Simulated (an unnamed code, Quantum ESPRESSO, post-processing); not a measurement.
# Ir(111), 4 layers, one monolayer of Na on fcc sites: capacitance across a vacuum gap, part 4 of 6

Aim: potential against charge for Ir(111), 4 layers, one monolayer of Na on fcc sites facing a metal electrode, and the capacitance that follows.

Quantum ESPRESSO 7.5; plane-wave DFT, PBE, GBRV ultrasoft pseudopotentials; geometry by the unnamed code with PAW datasets.

So far. Step 6 (SCF with pw.x: charge 0.0096 e): The electrode's potential over the Fermi level goes from 3.759 to 4.781 eV, the far face's from 5.484 to 5.494 eV. Step 7 (Ground state: charge 0.0192 e): The electrode's potential over the Fermi level goes from 4.781 to 5.828 eV, the far face's from 5.494 to 5.480 eV.

**8. Ground state: charge 0.0383 e**

q5.in reads:

```
&control
  prefix = 'q5'
  outdir = './out'
  pseudo_dir = './pseudo'
  calculation = 'scf'
  tprnfor = .true.
/
&system
  ibrav = 0
  nat = 5
  ntyp = 2
  ecutwfc = 40
  ecutrho = 200
  occupations = 'smearing'
  smearing = 'mv'
  degauss = 0.02
  assume_isolated = 'esm'
  esm_bc = 'bc3'
  tot_charge = 0.0383
/
&electrons
  conv_thr = 1e-08
  mixing_beta = 0.4
  electron_maxstep = 120
  mixing_mode = 'local-TF'
  startingpot = 'file'
/
ATOMIC_SPECIES
  Ir  192.2170  ir_pbe_v1.2.uspp.F.UPF
  Na  22.9898  na_pbe_v1.5.uspp.F.UPF
CELL_PARAMETERS angstrom
  2.71529003979442 0.00000000000000 0.00000000000000
  1.35764501989721 2.35151015310483 0.00000000000000
  0.00000000000000 0.00000000000000 24.65107510110000
ATOMIC_POSITIONS crystal
  Ir  -0.000000000000 -0.000000000000 -0.119809814509
  Ir  0.333333333333 0.333333333333 -0.029873573409
  Ir  0.666666666667 0.666666666667 0.060423022487
  Ir  -0.000000000000 -0.000000000000 0.150755319044
  Na  0.333333333333 0.333333333333 0.256128412632
K_POINTS automatic
  12 12 1 0 0 0
```

Run with:

```bash
$ cp -r out/q4.save out/q5.save
$ OMP_NUM_THREADS=1 mpirun -n 4 pw.x -nk 4 -in q5.in > q5.out
```

Output:

```text
[banner, memory and clock lines left out]
Program PWSCF v.7.5 starts
[...]
Message from routine setup:
[...]
number of electrons       =        68.96
     number of Kohn-Sham states=           41
     kinetic-energy cutoff     =      40.0000  Ry
     charge density cutoff     =     200.0000  Ry
[...]
number of k points=    19  Marzari-Vanderbilt smearing, width (Ry)=  0.0200
[...]
Dense  grid:    50819 G-vectors     FFT dimensions: (  24,  24, 216)
[...]
The initial density is read from file :
[...]
negative rho (up, down):  1.276E+00 0.000E+00
     Starting wfcs are   53 randomized atomic wfcs
[...]
negative rho (up, down):  1.287E+00 0.000E+00
[...]
estimated scf accuracy    <      10.55686682 Ry
[...]
negative rho (up, down):  1.288E+00 0.000E+00
[...]
estimated scf accuracy    <       0.76279591 Ry
[...]
negative rho (up, down):  1.289E+00 0.000E+00
[...]
estimated scf accuracy    <       0.36623112 Ry
[...]
negative rho (up, down):  1.284E+00 0.000E+00
[...]
estimated scf accuracy    <       0.25789220 Ry
[...]
negative rho (up, down):  1.275E+00 0.000E+00
[...]
estimated scf accuracy    <       0.18932148 Ry
[...]
negative rho (up, down):  1.271E+00 0.000E+00
[...]
estimated scf accuracy    <       0.01993759 Ry
[...]
negative rho (up, down):  1.273E+00 0.000E+00
[...]
estimated scf accuracy    <       0.02577982 Ry
[...]
negative rho (up, down):  1.277E+00 0.000E+00
[...]
estimated scf accuracy    <       0.00427140 Ry
[...]
negative rho (up, down):  1.278E+00 0.000E+00
[...]
estimated scf accuracy    <       0.00834897 Ry
[...]
negative rho (up, down):  1.277E+00 0.000E+00
[...]
estimated scf accuracy    <       0.02301004 Ry
[...]
negative rho (up, down):  1.276E+00 0.000E+00
[...]
estimated scf accuracy    <       0.01240056 Ry
[...]
negative rho (up, down):  1.275E+00 0.000E+00
[...]
estimated scf accuracy    <       0.00619460 Ry
[...]
negative rho (up, down):  1.275E+00 0.000E+00
[...]
estimated scf accuracy    <       0.00074727 Ry
[...]
negative rho (up, down):  1.275E+00 0.000E+00
[...]
estimated scf accuracy    <       0.00023798 Ry
[...]
negative rho (up, down):  1.275E+00 0.000E+00
[...]
estimated scf accuracy    <       0.00026946 Ry
[...]
negative rho (up, down):  1.275E+00 0.000E+00
[...]
estimated scf accuracy    <       0.00032813 Ry
[...]
negative rho (up, down):  1.275E+00 0.000E+00
[...]
estimated scf accuracy    <       0.00011981 Ry
[...]
negative rho (up, down):  1.275E+00 0.000E+00
[...]
estimated scf accuracy    <       0.00027181 Ry
[...]
negative rho (up, down):  1.275E+00 0.000E+00
[...]
estimated scf accuracy    <       0.00026356 Ry
[...]
negative rho (up, down):  1.274E+00 0.000E+00
[...]
estimated scf accuracy    <       0.00019233 Ry
[...]
negative rho (up, down):  1.275E+00 0.000E+00
[...]
estimated scf accuracy    <       0.00024824 Ry
[...]
negative rho (up, down):  1.275E+00 0.000E+00
[...]
estimated scf accuracy    <       0.00019553 Ry
[...]
negative rho (up, down):  1.276E+00 0.000E+00
[...]
estimated scf accuracy    <       0.00019929 Ry
[...]
negative rho (up, down):  1.276E+00 0.000E+00
[...]
estimated scf accuracy    <       0.00018694 Ry
[...]
negative rho (up, down):  1.276E+00 0.000E+00
[...]
estimated scf accuracy    <       0.00008477 Ry
[...]
negative rho (up, down):  1.276E+00 0.000E+00
[...]
estimated scf accuracy    <       0.00011203 Ry
[...]
negative rho (up, down):  1.276E+00 0.000E+00
[...]
estimated scf accuracy    <       0.00001603 Ry
[...]
negative rho (up, down):  1.276E+00 0.000E+00
[...]
estimated scf accuracy    <       0.00001941 Ry
[...]
negative rho (up, down):  1.276E+00 0.000E+00
[...]
estimated scf accuracy    <       0.00000210 Ry
[...]
negative rho (up, down):  1.276E+00 0.000E+00
[...]
estimated scf accuracy    <       0.00000081 Ry
[...]
negative rho (up, down):  1.276E+00 0.000E+00
[...]
estimated scf accuracy    <       0.00000050 Ry
[...]
negative rho (up, down):  1.276E+00 0.000E+00
[...]
estimated scf accuracy    <       0.00000020 Ry
[...]
negative rho (up, down):  1.276E+00 0.000E+00
[...]
estimated scf accuracy    <       0.00000001 Ry
[...]
negative rho (up, down):  1.276E+00 0.000E+00
[...]
estimated scf accuracy    <       0.00000003 Ry
[...]
negative rho (up, down):  1.276E+00 0.000E+00
[...]
estimated scf accuracy    <       0.00000003 Ry
[...]
negative rho (up, down):  1.276E+00 0.000E+00
[...]
estimated scf accuracy    <       0.00000003 Ry
[...]
negative rho (up, down):  1.276E+00 0.000E+00
[...]
estimated scf accuracy    <       0.00000001 Ry
[...]
negative rho (up, down):  1.276E+00 0.000E+00
[...]
the Fermi energy is    -7.9780 ev
!    total energy              =    -822.30678842 Ry
     estimated scf accuracy    <          7.3E-09 Ry
     smearing contrib. (-TS)   =      -0.00037537 Ry
     internal energy E=F+TS    =    -822.30641305 Ry
[...]
one-electron contribution =  -93261.52668506 Ry
     hartree contribution      =   46612.93700580 Ry
     xc contribution           =    -215.89064705 Ry
     ewald contribution        =   46042.17391326 Ry
     convergence has been achieved in  38 iterations
     negative rho (up, down):  1.276E+00 0.000E+00
[...]
Total force =     0.012160     Total SCF correction =     0.000951
[...]
```

Read from the output:

```
Fermi energy                                                   : -7.978 eV
vacuum line at the lower end of the cell, over the Fermi level : 5.499 eV
slope of the potential above                                   : 1.084 eV/Å
vacuum line at the upper end of the cell, over the Fermi level : 7.978 eV
```

The electrode's potential over the Fermi level goes from 5.828 to 7.978 eV, the far face's from 5.480 to 5.499 eV.

Gauss's law asks for a slope of 180.95 q/A = 1.085 eV/Å in the gap; the run gives 1.084.

Each curve counts from the Fermi level of its own run.

The potential energy (potential at -0.0192 e) oscillates, so the rows of the table below give means over windows of 2.28 Å about each position, cut where the curve ends. Its maxima inside the range that stand out by 2 % of the span (Å: eV): -1.8: -1.66, 0.3: -1.83, 2.6: -1.60, 5.0: 1.51, 6.3: 44.0, 9.0: 3.31. Its minima: -3.0: -26.8, -0.7: -27.1, 1.5: -27.2, 3.8: -26.7, 5.5: -0.413, 7.1: -1.91.

The runs together. Table of potential energy by z; means over each step:

```tsv
z (Å)	potential at -0.0192 e (eV)	potential at -0.0096 e (eV)	potential at 0 e (eV)	potential at 0.0096 e (eV)	potential at 0.0192 e (eV)	potential at 0.0383 e (eV)
-11.19	5.50	5.49	5.48	5.49	5.48	5.50
-8.91	5.50	5.49	5.48	5.49	5.48	5.50
-6.63	5.49	5.48	5.47	5.48	5.47	5.49
-4.35	-0.632	-0.641	-0.648	-0.638	-0.651	-0.632
-2.07	-14.2	-14.2	-14.2	-14.2	-14.2	-14.2
0.21	-14.4	-14.4	-14.4	-14.4	-14.4	-14.4
2.49	-14.2	-14.2	-14.2	-14.2	-14.2	-14.2
4.77	-5.85	-5.85	-5.85	-5.85	-5.85	-5.85
7.05	14.4	14.4	14.4	14.4	14.4	14.4
9.33	3.12	3.32	3.54	3.79	4.05	4.62
11.61	2.35	3.03	3.76	4.51	5.29	6.91
```

**9. Potential against charge, and the capacitance**

Read from the output:

| Item | Value |
| --- | --- |
| mean capacitance (straight-line fit) | 2.338 μF/cm² |
| effective gap ε₀/C | 3.787 Å |

Table of electrode's potential less the Fermi level by charge of the slab:

```tsv
charge of the slab (1e13 e/cm²)	electrode's potential less the Fermi level (eV)
-3.01	1.82
-1.50	2.77
0.00	3.76
1.50	4.78
3.01	5.83
6.00	7.98
```

Table of differential capacitance by charge of the slab:

```tsv
charge of the slab (1e13 e/cm²)	differential capacitance (μF/cm²)
-2.26	2.53
-0.75	2.43
0.75	2.36
2.26	2.30
4.50	2.23
```

**10. SCF with pw.x: constant Fermi level -5.0 eV**

GC-SCF turns the question round: the Fermi level is set (gcscf_mu, against the electrode) and the charge is found.

mu0.in, as its differences from the input of step 8:

```diff
@@ -1,3 +1,3 @@
 &control
-  prefix = 'q5'
+  prefix = 'mu0'
   outdir = './out'
@@ -18,10 +18,14 @@
   esm_bc = 'bc3'
-  tot_charge = 0.0383
+  lgcscf = .true.
+  gcscf_mu = -5.0
+  gcscf_conv_thr = 0.001
 /
 &electrons
-  conv_thr = 1e-08
-  mixing_beta = 0.4
-  electron_maxstep = 120
-  mixing_mode = 'local-TF'
-  startingpot = 'file'
+  conv_thr = 1e-09
+  mixing_beta = 0.2
+  electron_maxstep = 160
+  mixing_mode = 'TF'
+  diagonalization = 'rmm-davidson'
+  diago_rmm_conv = .false.
+  diago_full_acc = .true.
 /
```

Run with:

```bash
$ OMP_NUM_THREADS=1 mpirun -n 4 pw.x -nk 4 -in mu0.in > mu0.out
```

Output:

```text
[banner, memory and clock lines left out]
Program PWSCF v.7.5 starts

          URL

     Message from routine iosys:
     eigenvalues have to be converged: diago_rmm_conv=.TRUE.
     Message from routine setup:
     using ibrav=0 with symmetry is DISCOURAGED, use correct ibrav instead

     G-vector sticks info

     bravais-lattice index     =            0
     lattice parameter (alat)  =       5.1312  a.u.
     unit-cell volume          =    1062.1737 (a.u.)^3
     number of atoms/cell      =            5
     number of atomic types    =            2
     number of electrons       =        69.00
     number of Kohn-Sham states=           42
     kinetic-energy cutoff     =      40.0000  Ry
     charge density cutoff     =     200.0000  Ry
     scf convergence threshold =      1.0E-09
     mixing beta               =       0.2000
     number of iterations used =            8  TF        mixing
     Exchange-correlation=  SLA  PW   PBX  PBC
                           (   1   4   3   4   0   0   0)

     Effective Screening Medium Method
     Boundary Conditions: Vacuum-Slab-Metal
     total charge in unit cell        =   0.0000
     grid points for fit at edges     =        4

     >>>>> Grand-Canonical SCF is activated <<<<<
     Initial Total Charge  =     0.000000 e
     Target Fermi Energy   =    -5.000000 eV
     Thr. of Fermi Energy  =     0.001000 eV
     Wave-shift of Kerker  =     0.400000 bohr^-1
     Wave-shift of Hartree =     1.500000 bohr^-1
     Mixing Rate of Fermi  =     0.050000

     celldm(1)=   5.131155  celldm(2)=   0.000000  celldm(3)=   0.000000
     celldm(4)=   0.000000  celldm(5)=   0.000000  celldm(6)=   0.000000

     crystal axes: (cart. coord. in units of alat)
               a(1) = (   1.000000   0.000000   0.000000 )
               a(2) = (   0.500000   0.866025   0.000000 )
               a(3) = (   0.000000   0.000000   9.078616 )

     reciprocal axes: (cart. coord. in units 2 pi/alat)
               b(1) = (  1.000000 -0.577350  0.000000 )
               b(2) = (  0.000000  1.154701  0.000000 )
               b(3) = (  0.000000  0.000000  0.110149 )

     PseudoPot. # 1 for Ir read from file:
     ./pseudo/ir_pbe_v1.2.uspp.F.UPF
     Pseudo is Ultrasoft + core correction, Zval = 15.0
     Generated by new atomic code, or converted to UPF format
     Using radial grid of  983 points,  7 beta functions with:
                l(1) =   0
                l(2) =   0
                l(3) =   1
                l(4) =   1
                l(5) =   1
                l(6) =   2
                l(7) =   2
     Q(r) pseudized with  8 coefficients,  rinner =    1.400   1.400   1.400
                                                       1.400   1.400

     PseudoPot. # 2 for Na read from file:
     ./pseudo/na_pbe_v1.5.uspp.F.UPF
     Pseudo is Ultrasoft, Zval =  9.0
[...]
number of k points=    19  Marzari-Vanderbilt smearing, width (Ry)=  0.0200
                       cart. coord. in units 2pi/alat
        k(    1) = (   0.0000000   0.0000000   0.0000000), wk =   0.0138889
        k(    2) = (   0.0000000   0.0962250   0.0000000), wk =   0.0833333
        k(    3) = (   0.0000000   0.1924501   0.0000000), wk =   0.0833333
        k(    4) = (   0.0000000   0.2886751   0.0000000), wk =   0.0833333
        k(    5) = (   0.0000000   0.3849002   0.0000000), wk =   0.0833333
        k(    6) = (   0.0000000   0.4811252   0.0000000), wk =   0.0833333
        k(    7) = (   0.0000000  -0.5773503   0.0000000), wk =   0.0416667
        k(    8) = (   0.0833333   0.1443376   0.0000000), wk =   0.0833333
        k(    9) = (   0.0833333   0.2405626   0.0000000), wk =   0.1666667
        k(   10) = (   0.0833333   0.3367877   0.0000000), wk =   0.1666667
        k(   11) = (   0.0833333   0.4330127   0.0000000), wk =   0.1666667
        k(   12) = (   0.0833333  -0.6254628   0.0000000), wk =   0.1666667
        k(   13) = (   0.1666667   0.2886751   0.0000000), wk =   0.0833333
        k(   14) = (   0.1666667   0.3849002   0.0000000), wk =   0.1666667
        k(   15) = (   0.1666667  -0.6735753   0.0000000), wk =   0.1666667
        k(   16) = (   0.1666667  -0.5773503   0.0000000), wk =   0.0833333
        k(   17) = (   0.2500000  -0.7216878   0.0000000), wk =   0.0833333
        k(   18) = (   0.2500000  -0.6254628   0.0000000), wk =   0.1666667
        k(   19) = (   0.3333333  -0.5773503   0.0000000), wk =   0.0277778

     Dense  grid:    50819 G-vectors     FFT dimensions: (  24,  24, 216)

     Smooth grid:    36361 G-vectors     FFT dimensions: (  24,  24, 192)

     Initial potential from superposition of free atoms

     starting charge      66.9936, renormalised to      69.0000

     negative rho (up, down):  1.506E+00 0.000E+00
     Starting wfcs are   53 randomized atomic wfcs

     Self-consistent Calculation

     iteration #  1     ecut=    40.00 Ry     beta= 0.20
     Davidson diagonalization with overlap
     ethr =  1.00E-05,  avg # of iterations =126.4

     negative rho (up, down):  1.460E+00 0.000E+00

     total energy              =    -688.22057260 Ry
     estimated scf accuracy    <      27.10861803 Ry

     total charge of GC-SCF    =      -0.09112075 e
     the Fermi energy          =     -31.33374838 eV
                        (error :      26.33374838 eV)

     iteration #  2     ecut=    40.00 Ry     beta= 0.20
     Davidson diagonalization with overlap
     c_bands:  1 eigenvalues not converged
     c_bands:  1 eigenvalues not converged
     ethr =  1.00E-05,  avg # of iterations =154.5

     negative rho (up, down):  1.403E+00 0.000E+00

     total energy              =    -784.31105286 Ry
     estimated scf accuracy    <      24.94400120 Ry

     total charge of GC-SCF    =      -0.05612140 e
     the Fermi energy          =      24.04310687 eV
                        (error :      29.04310687 eV)

     iteration #  3     ecut=    40.00 Ry     beta= 0.20
     RMM-DIIS diagonalization

 %%%%%%%%%%%%%%%%%%%%%%%%%%%%%%%%%%%%%%%%%%%%%%%%%%%%%%%%%%%%%%%%%%%%%%%%%%%%%%
     Error in routine c_bands (1):
     too many bands are not converged
 %%%%%%%%%%%%%%%%%%%%%%%%%%%%%%%%%%%%%%%%%%%%%%%%%%%%%%%%%%%%%%%%%%%%%%%%%%%%%%

     stopping ...
[the rest left out]
```

The program stopped the run after its cycles had begun.

The message: “c_bands (1): too many bands are not converged”. The eigensolver gave up; a looser start, smaller mixing or the cg solver usually get past it.

(Continued in part 5 of 6.)

[Logs are printed without paths, hosts, clocks, repeated set-up lines and the standing remarks that a program may print on its own settings, such as how far it seeks lower states.]

[Hosts, paths, dates, database ids (printed as entryN), source tags and the programs' standing remarks are cut or masked in the printed files.]

[Maps of the electrostatic potential energy from the unnamed code leave out the sawtooth potential of an applied field or a dipole correction, so their vacuum need not be flat; planar profiles and work functions include it.]
